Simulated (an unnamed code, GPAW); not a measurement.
# A 6-layer slab of W(110): converging a work function

Wanted: a convergence study on the slab a 6-layer slab of W(110).

Calculated with GPAW 26.7.0 and the unnamed code; unnamed-code plane waves; slab in vacuum with a dipole correction, relaxation, in the first sound run; inputs show where later runs differ.

### Step 1. Set-up

The cell holds 6 atoms: 6 W. Its edges and angles: a = 2.737 Å, b = 2.737 Å, c = 29.172 Å, α = 90.0°, β = 90.0°, γ = 70.5°. Vacuum lies along c.

### Step 2. Relaxation

Forces are removed first; all later runs use this geometry. The lowest 3 atoms are held at bulk positions and keep their forces.

The input, input.yaml:

```yaml
crystal:
  lattice:
    - [2.2344574285, -1.58, 0.0]
    - [2.2344574285, 1.58, 0.0]
    - [0.0, 0.0, 29.1722871427]
  atoms:
    - { symbol: W, position: [0.0, 0.0, 0.3085119777] }
    - { symbol: W, position: [0.5, 0.5, 0.3851071866] }
    - { symbol: W, position: [0.0, 0.0, 0.4617023955] }
    - { symbol: W, position: [0.5, 0.5, 0.5382976045] }
    - { symbol: W, position: [0.0, 0.0, 0.6148928134] }
    - { symbol: W, position: [0.5, 0.5, 0.6914880223] }
kpoints:
  mp_grid: { grid: [12, 12, 1] }
hamiltonian:
  xc: pbe
scf:
  occupations: { method: fermi_dirac, width: 0.1 }
efield:
  axis: 3
  dipole_correction: true
  ramp_width: 0.05
relax:
  f_tol: 0.02
  max_steps: 60
  constraints: [{ sites: [0, 1, 2] }]
output:
  write_potential: true
  write_density: true
  volumetric_format: npy
```

Run with:

```sh
dft run input.yaml --threads 4 --pin off --max-ram 8192MiB --backend cpu --events-out ev --progress --plain --runs-dir out
```

Numbers of over 12 decimals in the logs are rounded to 6 here.

What it wrote:

```text
Engine: dft, x86_64-unknown-linux-gnu
Pseudopotentials: kind: paw
Pseudopotential: W, paw, valence charge 14, recommended cutoff 420 eV (normal), W.paw
Functional definition: PBE
  parameter kappa = 0.804
  parameter beta = 0.066725
  exchange = pbe_x(kappa = kappa, mu = beta*pi^2/3)
  correlation = pbe_c(beta = beta)
Crystal: 6 atoms, lattice volume = 205.982 Å³
Basis set: ecut = 420 eV, 4111 PW (Γ), exchange–correlation on 40×40×400 points (8 copies of the dense FFT grid, shifted against one another)
Bands: 51, of which v1, the nominal top of the filled ones, is band 42 counted from 1 (41 counted from 0)
Symmetry: 4 space group operations
k-points: 43 of 144
Non-local potential: W, projectors of the file, l = 0: 3, l = 1: 2, l = 2: 2, l = 3: 1
PAW form: soft (Blöchl's): semilocal exchange-correlation on the pseudo side does not see the compensation charge
PAW one-centre angular grid: W, 590 points (default); XC on 64 Gauss nodes
Initial density: superposition of atomic densities (neutral atoms: chi_scale 0, normalization atom), corrected by the library's trained network
Initial wavefunctions: pseudopotential atomic-orbital guess
Functional: x = pbe(κ = 0.804, μ = 0.219515), c = pbe(β = 0.066725)
SCF iter   1: F=—  HF=-62306.144756 eV  |F-HF|=—  |Δ(HF+E_count)|=         —  Δρ=6.34e-3  dr2=8.03e-1  ethr=1.77e-3  p=0.000 e·Å  D=1.27e-13 V/Å  ΔV_dip=-0.00 eV  dr2_dipole=4.25e-8  V_vac-E_F(+/−)=4.97/4.97 eV  ⟨swp⟩=7.2  Hψ=22019  notcnv=0  defer=51
efield: sawtooth ramp at fractional position 0.9750 (placed from the atoms, in the widest stretch of the axis that holds none; the zero of the levels goes with the place), width 0.0500; the density the first Hamiltonian is built on has a dipole p = 0.000 e·Å; the dipole correction subtracts the counter field D = 1.27e-13 V/Å, which shifts the + side's vacuum level by -0.00 eV against the − side's; the planar-averaged density in the ramp window peaks in size at 9.7e-6 e/Å³
automatic band count: the SCF goes on with 60 bands, as 51 were too few: the levels above may hold too much charge
preconditioner: auto → LDOS  [metal: Δε(μ)=0.014 eV  Ē_g=6.342 eV  σ=0.100 eV  W_gap=0.04  n_scr=20 (ndim 8)  ℏωp=15.5 eV  f_vac=0.483  D(μ)=3.55/eV (n_scr^D=16)  β→1.0]
SCF iter   2: F=—  HF=-62306.123816 eV  |F-HF|=—  |Δ(HF+E_count)|=   2.09e-2  Δρ=3.56e-3  dr2=1.52e-1  ethr=9.56e-4  p=0.000 e·Å  D=1.42e-5 V/Å  ΔV_dip=-0.00 eV  dr2_dipole=1.12e-7  V_vac-E_F(+/−)=4.86/4.86 eV  ⟨swp⟩=2.0  Hψ=3466  notcnv=0  defer=113
SCF iter   3: F=—  HF=-62306.110626 eV  |F-HF|=—  |Δ(HF+E_count)|=   1.32e-2  Δρ=6.77e-4  dr2=5.75e-3  ethr=1.81e-4  p=0.000 e·Å  D=5.73e-6 V/Å  ΔV_dip=-0.00 eV  dr2_dipole=1.08e-8  V_vac-E_F(+/−)=4.88/4.88 eV  ⟨swp⟩=2.0  Hψ=3425  notcnv=0  defer=113
SCF iter   4: F=—  HF=-62306.109924 eV  |F-HF|=—  |Δ(HF+E_count)|=   7.02e-4  Δρ=1.79e-4  dr2=1.79e-4  ethr=6.84e-6  p=0.000 e·Å  D=3.72e-6 V/Å  ΔV_dip=-0.00 eV  dr2_dipole=1.23e-8  V_vac-E_F(+/−)=4.88/4.88 eV  ⟨swp⟩=2.4  Hψ=3359  notcnv=0  defer=97
SCF iter   5: F=—  HF=-62306.109908 eV  |F-HF|=—  |Δ(HF+E_count)|=   1.61e-5  Δρ=7.39e-5  dr2=1.06e-5  ethr=2.13e-7  p=0.000 e·Å  D=2.28e-6 V/Å  ΔV_dip=-0.00 eV  dr2_dipole=2.80e-9  V_vac-E_F(+/−)=4.88/4.88 eV  ⟨swp⟩=3.0  Hψ=3963  notcnv=0  defer=92
SCF iter   6: F=-62306.109922 eV  HF=-62306.109922 eV  |F-HF|=5.71e-7  |Δ(HF+E_count)|=   1.39e-5  Δρ=1.78e-5  dr2=1.14e-6  ethr=1.19e-8  p=0.000 e·Å  D=5.73e-7 V/Å  ΔV_dip=-0.00 eV  dr2_dipole=2.73e-11  V_vac-E_F(+/−)=4.89/4.89 eV  ⟨swp⟩=14.8  Hψ=21376  notcnv=0
SCF 1 converged in 6 iterations: F = -62306.109922 eV  dr2 = 1.14e-6
  greatest PAW one-centre occupation: 1.000 electrons in one spin orbital (limit 2), on the W atom at site 0 (counted from 0), in its partial waves of l = 0
relax step   1: F+E_penalty+E_count = -62306.10992230 eV  Δ(F+E_penalty+E_count) = +0.000e0 eV  max|allowed force component| = 6.904e-1 eV/Å  Δτ_max = 0.0000 Å  (6 SCF iters, dr2 threshold 1.00e-5 eV, accepted)
Bands: 60, of which v1, the nominal top of the filled ones, is band 42 counted from 1 (41 counted from 0)
Initial density: handed on by an earlier stage of this run
Initial wavefunctions: those handed on with the density
iter 1 solved again at ethr=2.63e-3 eV; its pass at ethr=3.10e-3 eV (dr2=2.21e0 eV) is discarded
SCF iter   1: F=—  HF=-62306.126067 eV  |F-HF|=—  |Δ(HF+E_count)|=         —  Δρ=1.22e-2  dr2=2.18e0  ethr=2.63e-3  p=0.000 e·Å  D=3.30e-7 V/Å  ΔV_dip=-0.00 eV  dr2_dipole=6.35e-1  V_vac-E_F(+/−)=4.92/4.92 eV  ⟨swp⟩=1.0  Hψ=10026  notcnv=0  defer=88
efield: sawtooth ramp at fractional position 0.9750 (handed on by an earlier solve), width 0.0500; the density the first Hamiltonian is built on has a dipole p = 0.000 e·Å; the dipole correction subtracts the counter field D = 3.30e-7 V/Å, which shifts the + side's vacuum level by -0.00 eV against the − side's; the planar-averaged density in the ramp window peaks in size at 3.6e-6 e/Å³
preconditioner: auto → LDOS  [metal: Δε(μ)=0.014 eV  Ē_g=6.314 eV  σ=0.100 eV  W_gap=0.03  n_scr=20 (ndim 8)  ℏωp=15.5 eV  f_vac=0.480  D(μ)=3.67/eV (n_scr^D=16)  β→1.0]
SCF iter   2: F=—  HF=-62306.076885 eV  |F-HF|=—  |Δ(HF+E_count)|=   4.92e-2  Δρ=4.44e-3  dr2=1.76e-1  ethr=2.59e-3  p=0.006 e·Å  D=5.04e-3 V/Å  ΔV_dip=-0.15 eV  dr2_dipole=3.97e-4  V_vac-E_F(+/−)=4.74/4.89 eV  ⟨swp⟩=2.0  Hψ=3415  notcnv=0  defer=88
SCF iter   3: F=—  HF=-62306.059320 eV  |F-HF|=—  |Δ(HF+E_count)|=   1.76e-2  Δρ=2.20e-3  dr2=4.33e-2  ethr=2.10e-4  p=0.003 e·Å  D=2.88e-3 V/Å  ΔV_dip=-0.08 eV  dr2_dipole=3.52e-4  V_vac-E_F(+/−)=4.81/4.89 eV  ⟨swp⟩=3.2  Hψ=4930  notcnv=0  defer=106
SCF iter   4: F=—  HF=-62306.051566 eV  |F-HF|=—  |Δ(HF+E_count)|=   7.75e-3  Δρ=3.79e-4  dr2=1.59e-3  ethr=5.16e-5  p=0.005 e·Å  D=4.78e-3 V/Å  ΔV_dip=-0.14 eV  dr2_dipole=1.72e-4  V_vac-E_F(+/−)=4.75/4.89 eV  ⟨swp⟩=2.3  Hψ=3598  notcnv=0  defer=109
SCF iter   5: F=—  HF=-62306.051274 eV  |F-HF|=—  |Δ(HF+E_count)|=   2.92e-4  Δρ=1.24e-4  dr2=1.70e-4  ethr=1.89e-6  p=0.006 e·Å  D=5.57e-3 V/Å  ΔV_dip=-0.16 eV  dr2_dipole=4.34e-6  V_vac-E_F(+/−)=4.73/4.89 eV  ⟨swp⟩=2.3  Hψ=3540  notcnv=0  defer=112
SCF iter   6: F=-62306.051247 eV  HF=-62306.051260 eV  |F-HF|=1.23e-5  |Δ(HF+E_count)|=   1.43e-5  Δρ=4.40e-5  dr2=1.75e-5  ethr=3.55e-8  p=0.007 e·Å  D=6.09e-3 V/Å  ΔV_dip=-0.18 eV  dr2_dipole=2.41e-6  V_vac-E_F(+/−)=4.71/4.89 eV  ⟨swp⟩=13.7  Hψ=24081  notcnv=0
SCF 2 converged in 6 iterations: F = -62306.051247 eV  dr2 = 1.75e-5
[...]
preconditioner: auto → LDOS  [metal: Δε(μ)=0.004 eV  Ē_g=6.330 eV  σ=0.100 eV  W_gap=0.01  n_scr=20 (ndim 8)  ℏωp=15.5 eV  f_vac=0.485  D(μ)=3.55/eV (n_scr^D=16)  β→1.0]
SCF iter   2: F=—  HF=-62306.139664 eV  |F-HF|=—  |Δ(HF+E_count)|=   2.30e-2  Δρ=2.89e-3  dr2=1.09e-1  ethr=1.34e-3  p=0.004 e·Å  D=3.68e-3 V/Å  ΔV_dip=-0.11 eV  dr2_dipole=3.02e-3  V_vac-E_F(+/−)=4.79/4.90 eV  ⟨swp⟩=2.0  Hψ=3203  notcnv=0  defer=110
SCF iter   3: F=—  HF=-62306.130397 eV  |F-HF|=—  |Δ(HF+E_count)|=   9.27e-3  Δρ=1.41e-3  dr2=1.95e-2  ethr=1.29e-4  p=0.005 e·Å  D=4.62e-3 V/Å  ΔV_dip=-0.13 eV  dr2_dipole=1.49e-4  V_vac-E_F(+/−)=4.76/4.89 eV  ⟨swp⟩=2.4  Hψ=4124  notcnv=0  defer=111
SCF iter   4: F=—  HF=-62306.127093 eV  |F-HF|=—  |Δ(HF+E_count)|=   3.30e-3  Δρ=2.06e-4  dr2=2.35e-4  ethr=2.32e-5  p=0.004 e·Å  D=3.52e-3 V/Å  ΔV_dip=-0.10 eV  dr2_dipole=5.29e-7  V_vac-E_F(+/−)=4.79/4.89 eV  ⟨swp⟩=2.8  Hψ=3899  notcnv=0  defer=111
SCF iter   5: F=—  HF=-62306.127065 eV  |F-HF|=—  |Δ(HF+E_count)|=   2.77e-5  Δρ=7.67e-5  dr2=4.04e-5  ethr=2.80e-7  p=0.004 e·Å  D=3.14e-3 V/Å  ΔV_dip=-0.09 eV  dr2_dipole=4.34e-6  V_vac-E_F(+/−)=4.80/4.89 eV  ⟨swp⟩=2.7  Hψ=4262  notcnv=0  defer=111
SCF iter   6: F=—  HF=-62306.126976 eV  |F-HF|=—  |Δ(HF+E_count)|=   8.88e-5  Δρ=3.39e-5  dr2=1.11e-5  ethr=4.81e-8  p=0.003 e·Å  D=2.85e-3 V/Å  ΔV_dip=-0.08 eV  dr2_dipole=5.32e-7  V_vac-E_F(+/−)=4.80/4.89 eV  ⟨swp⟩=2.2  Hψ=3496  notcnv=0  defer=113
SCF iter   7: F=—  HF=-62306.126976 eV  |F-HF|=—  |Δ(HF+E_count)|=   2.65e-7  Δρ=1.14e-5  dr2=7.84e-7  ethr=1.33e-8  p=0.003 e·Å  D=2.64e-3 V/Å  ΔV_dip=-0.08 eV  dr2_dipole=1.84e-8  V_vac-E_F(+/−)=4.81/4.89 eV  ⟨swp⟩=2.6  Hψ=3516  notcnv=0  defer=113
SCF iter   8: F=-62306.126976 eV  HF=-62306.126976 eV  |F-HF|=1.69e-8  |Δ(HF+E_count)|=   5.16e-8  Δρ=5.62e-6  dr2=9.48e-8  ethr=1.19e-10  p=0.003 e·Å  D=2.59e-3 V/Å  ΔV_dip=-0.08 eV  dr2_dipole=7.14e-9  V_vac-E_F(+/−)=4.81/4.89 eV  ⟨swp⟩=13.0  Hψ=19209  notcnv=0
SCF 3 converged in 8 iterations: F = -62306.126976 eV  dr2 = 9.48e-8
relax step   3: F+E_penalty+E_count = -62306.12697583 eV  Δ(F+E_penalty+E_count) = -1.705e-2 eV  max|allowed force component| = 1.007e-1 eV/Å  Δτ_max = 0.0616 Å  (8 SCF iters, accepted)
[...]
relax step   4: F+E_penalty+E_count = -62306.12753003 eV  Δ(F+E_penalty+E_count) = -5.542e-4 eV  max|allowed force component| = 3.334e-3 eV/Å  Δτ_max = 0.0137 Å  (5 SCF iters, dr2 threshold 6.33e-7 eV, accepted)
iter 1 solved again at ethr=5.51e-10 eV; its pass at ethr=3.10e-3 eV (dr2=4.63e-7 eV) is discarded
SCF iter   1: F=—  HF=-62306.127535 eV  |F-HF|=—  |Δ(HF+E_count)|=         —  Δρ=1.15e-5  dr2=4.63e-7  ethr=5.51e-10  p=0.002 e·Å  D=2.05e-3 V/Å  ΔV_dip=-0.06 eV  dr2_dipole=4.53e-9  V_vac-E_F(+/−)=4.83/4.89 eV  ⟨swp⟩=1.1  Hψ=6303  notcnv=0  defer=118
efield: sawtooth ramp at fractional position 0.9750 (handed on by an earlier solve), width 0.0500; the density the first Hamiltonian is built on has a dipole p = 0.002 e·Å; the dipole correction subtracts the counter field D = 2.05e-3 V/Å, which shifts the + side's vacuum level by -0.06 eV against the − side's; the planar-averaged density in the ramp window peaks in size at 1.9e-6 e/Å³
preconditioner: auto → LDOS  [metal: Δε(μ)=0.010 eV  Ē_g=6.319 eV  σ=0.100 eV  W_gap=0.02  n_scr=20 (ndim 8)  ℏωp=15.5 eV  f_vac=0.484  D(μ)=3.59/eV (n_scr^D=16)  β→1.0]
SCF iter   2: F=—  HF=-62306.127530 eV  |F-HF|=—  |Δ(HF+E_count)|=   4.50e-6  Δρ=8.35e-6  dr2=6.32e-7  ethr=5.51e-10  p=0.002 e·Å  D=2.05e-3 V/Å  ΔV_dip=-0.06 eV  dr2_dipole=4.55e-14  V_vac-E_F(+/−)=4.83/4.89 eV  ⟨swp⟩=2.1  Hψ=4139  notcnv=0  defer=118
SCF iter   3: F=-62306.127530 eV  HF=-62306.127530 eV  |F-HF|=2.16e-8  |Δ(HF+E_count)|=   3.74e-8  Δρ=2.86e-6  dr2=5.27e-8  ethr=1.19e-10  p=0.002 e·Å  D=2.05e-3 V/Å  ΔV_dip=-0.06 eV  dr2_dipole=5.10e-10  V_vac-E_F(+/−)=4.83/4.89 eV  ⟨swp⟩=11.0  Hψ=19983  notcnv=0
SCF 5 converged in 3 iterations: F = -62306.127530 eV  dr2 = 5.27e-8
relax step   5: F+E_penalty+E_count = -62306.12753025 eV  Δ(F+E_penalty+E_count) = -2.200e-7 eV  max|allowed force component| = 3.102e-3 eV/Å  Δτ_max = 0.0000 Å  (3 SCF iters, accepted)
NSCF: frozen V_eff on 43 k-points
the band table was solved once a step of the walk had ended and its energy, with any forces and stress, was formed, with the checks that follow a solve (14232 applications of the Hamiltonian). They found nothing against the state; the energy, forces and stress were not computed again (output.eigenvalues in the input reference)
WARN: The output density's exchange-correlation potential varies sharply where the density is thin. Do not read a vacuum level from v_tot or v_xc, or from such a field of the output density. On a cell that repeats whose density bears no net charge and no dipole along the vacuum's axis use v_es (v_loc + v_h of the components); under efield.dipole_correction with no amplitude use v_es + v_field, which holds any externa [...]
SCF converged after 3 iterations
Free energy (F): -62306.127530 eV
Harris-Foulkes:  -62306.127530 eV  (|F-HF|=2.16e-8)
Internal energy: -62306.007122 eV  (E = F + TS)
E sigma→0 (E₀):  -62306.067326 eV
Entropy (-TS):   -0.120408 eV (-20.068 meV/atom)
Fermi energy:    7.900206 eV
Dipole field:    D = 0.002084 V/Å  (p = 0.002372 e·Å, saw-weighted, corrected)
Work function:   Φ+ = 4.8267 eV   Φ− = 4.8875 eV
Levels:          The Fermi level and band energies are counted from a zero that moves with the ramp; work functions are not
--- Per-component energies (eV) ---
  E_band       = -1714.791115
  E_kinetic    = 2693.348517
  E_local      = -132932.148904  (includes V_loc(G=0)·N_el)
  E_nonlocal   = 5.358630
  E_hartree    = 65347.857027
  E_xc         = -1597.630040
  E_vxc        = -1427.443229  (∫ρ·V_xc dr)
  E_paw        = -51374.896182  (= ΣΔE_a)
  E_vpaw       = -749.627860  (= ΣTr[D̂ρ^β])
  E_aug_tail   = -0.000350  (compensation charges beyond the density's cutoff)
  E_efield     = 0.000002  (sawtooth field / dipole correction)
  E_vefield    = -0.003170  (∫n·V_field dr)
  E_ewald      = 55552.104177
  E_smearing   = -0.120408  (= −TS)
  E_closure    = -0.000000  (closes the sum)
  Σ components = -62306.127530   (vs F -62306.127530, Δ=0.00e0)
--- Forces (eV/Å), atoms counted from 1 ---
  atom   1  W      0.00000000    -0.00000000     0.36853473
  atom   2  W      0.00000000     0.00000000    -0.67535769
  atom   3  W     -0.00000000     0.00000000     0.31085072
  atom   4  W      0.00000000    -0.00000000     0.00189658
  atom   5  W     -0.00000000     0.00000000    -0.00310213
  atom   6  W     -0.00000000     0.00000000    -0.00287682
  max |Σ_I F_I| component: 5.46e-5 eV/Å
--- Band table (eV; the first three rows and the last of 43) ---
  k-point 0: bands = [... 38 lower, 6.5932, 6.6638, 6.7939, 6.9950, 7.6950, 7.8944, 8.4759, 8.9631, ... 14 higher]
  k-point 1: bands = [... 38 lower, 6.4743, 6.5270, 6.8462, 7.1508, 7.5937, 7.8823, 8.0820, 9.1923, ... 14 higher]
  k-point 2: bands = [... 38 lower, 6.2321, 6.3181, 6.8409, 7.0643, 7.6050, 7.7709, 8.5445, 9.2489, ... 14 higher]
  k-point 42: bands = [... 38 lower, 8.1830, 8.4480, 8.5533, 8.9485, 9.0362, 9.6154, 9.6676, 10.3731, ... 14 higher]
--- Relaxed structure (5 steps of the walk, 4 accepted, 0 SCFs on fresh bases) ---
  F+E_penalty+E_count = -62306.12753025 eV   max|allowed force component| = 3.102e-3 eV/Å
  atoms:
    - { symbol: W, position: [0.0, 0.0, 0.3085119777] }
    - { symbol: W, position: [0.5, 0.5, 0.3851071866] }
    - { symbol: W, position: [0.0, 0.0, 0.4617023955] }
    - { symbol: W, position: [0.5, 0.5, 0.539187] }
    - { symbol: W, position: [0, 0, 0.617088] }
    - { symbol: W, position: [0.5, 0.5, 0.692134] }
```

Elapsed: 25 s, on 4 threads of Intel Xeon Gold 6455B (Sapphire Rapids), shared host; peak memory 0.83 GiB.

Relaxation path:

```
step  energy less that of the first step (eV)  largest force component (eV/Å)
   1                                   0.0000                          0.6904
   2                                   0.0587                          1.4241
   3                                  -0.0171                          0.1007
   4                                  -0.0176                          0.0033
   5                                  -0.0176                          0.0031
```

Relaxation step 2 was tried and not accepted.

The run keeps the 4 symmetry operations that it works with, so distortions that break them were not tested.

The atoms that moved most (Å):

```
atom     dx     dy     dz  length
  W5  0.000  0.000  0.064   0.064
  W4  0.000  0.000  0.026   0.026
  W6  0.000  0.000  0.019   0.019
```

Final coordinates:

```xyz
6
Lattice="2.2345 -1.5800 0.0000 2.2345 1.5800 0.0000 0.0000 0.0000 29.1723" Properties=species:S:1:pos:R:3
W     0.0000    0.0000    9.0000
W     2.2345    0.0000   11.2345
W     0.0000    0.0000   13.4689
W     2.2345    0.0000   15.7293
W     0.0000    0.0000   18.0019
W     2.2345    0.0000   20.1911
```

This step gave:

| Property | Result |
| --- | --- |
| free energy | -62306.1275 eV |
| smearing term TS | 0.1204 eV |
| symmetry operations | 4 |
| upper work function | 4.827 eV |
| lower work function | 4.887 eV |
| dipole along the normal | 0.002372 e·Å |
| dipole field | 0.002084 V/Å |
| vacuum level above | 12.73 eV |
| vacuum level below | 12.79 eV |

The electrostatic potential energy of an electron (with the applied field's), less the Fermi level, planar mean oscillates, so the rows of the table below give means over windows of 2.26 Å about each position, cut where the curve ends. Its maxima inside the range that stand out by 2 % of the span (Å: eV): 10.1: -2.84, 12.4: -2.99, 14.6: -2.57, 16.9: -2.64, 19.1: -3.23. Its minima: 9.0: -21.9, 11.2: -22.4, 13.4: -22.2, 15.8: -22.2, 17.9: -22.3, 20.1: -21.8.

Electrostatic potential energy of an electron (with the applied field's), less the Fermi level, planar mean against z; means over each step:

z (Å), electrostatic potential energy of an electron (with the applied field's), less the Fermi level, planar mean (eV) and a bar from the least value:
```
     1.13        4.9 ##############################
     3.39        4.9 ##############################
     5.65        4.8 ##############################
     7.91       -4.8 ##############
    10.17      -12.7 #
    12.43      -12.9 
    14.69      -12.5 #
    16.95      -12.5 #
    19.21      -13.1 
    21.47       -2.6 ##################
    23.73        4.8 ##############################
    25.99        4.8 ##############################
    28.25        4.8 ##############################
```

The valence density, planar mean oscillates, so the rows of the table below give means over windows of 2.19 Å about each position, cut where the curve ends. Its maxima inside the range that stand out by 2 % of the span (Å: e/Å³): 9.0: 1.50, 11.2: 1.49, 13.4: 1.49, 15.8: 1.50, 17.9: 1.49, 20.1: 1.50. Its minima: 10.1: 0.354, 12.4: 0.350, 14.6: 0.339, 16.9: 0.336, 19.1: 0.371.

The valence density, planar mean by z; means over each step:

```
z (Å)  valence density, planar mean (e/Å³)
 3.29                               5.8e-6
 5.48                              0.00129
 7.67                                0.292
 9.86                                0.879
12.05                                0.879
14.24                                0.867
16.43                                0.866
18.62                                0.904
20.81                                0.737
23.00                              0.00734
25.19                               3.5e-5
```

The relaxation lowered the energy of the cell by 0.0176 eV.

(Continued in part 2 of 3.)

[Logs are printed without paths, hosts, clocks, repeated set-up lines and the standing remarks that a program may print on its own settings, such as how far it seeks lower states.]

[Hosts, paths, dates, database ids (printed as entryN), source tags and the programs' standing remarks are cut or masked in the printed files.]
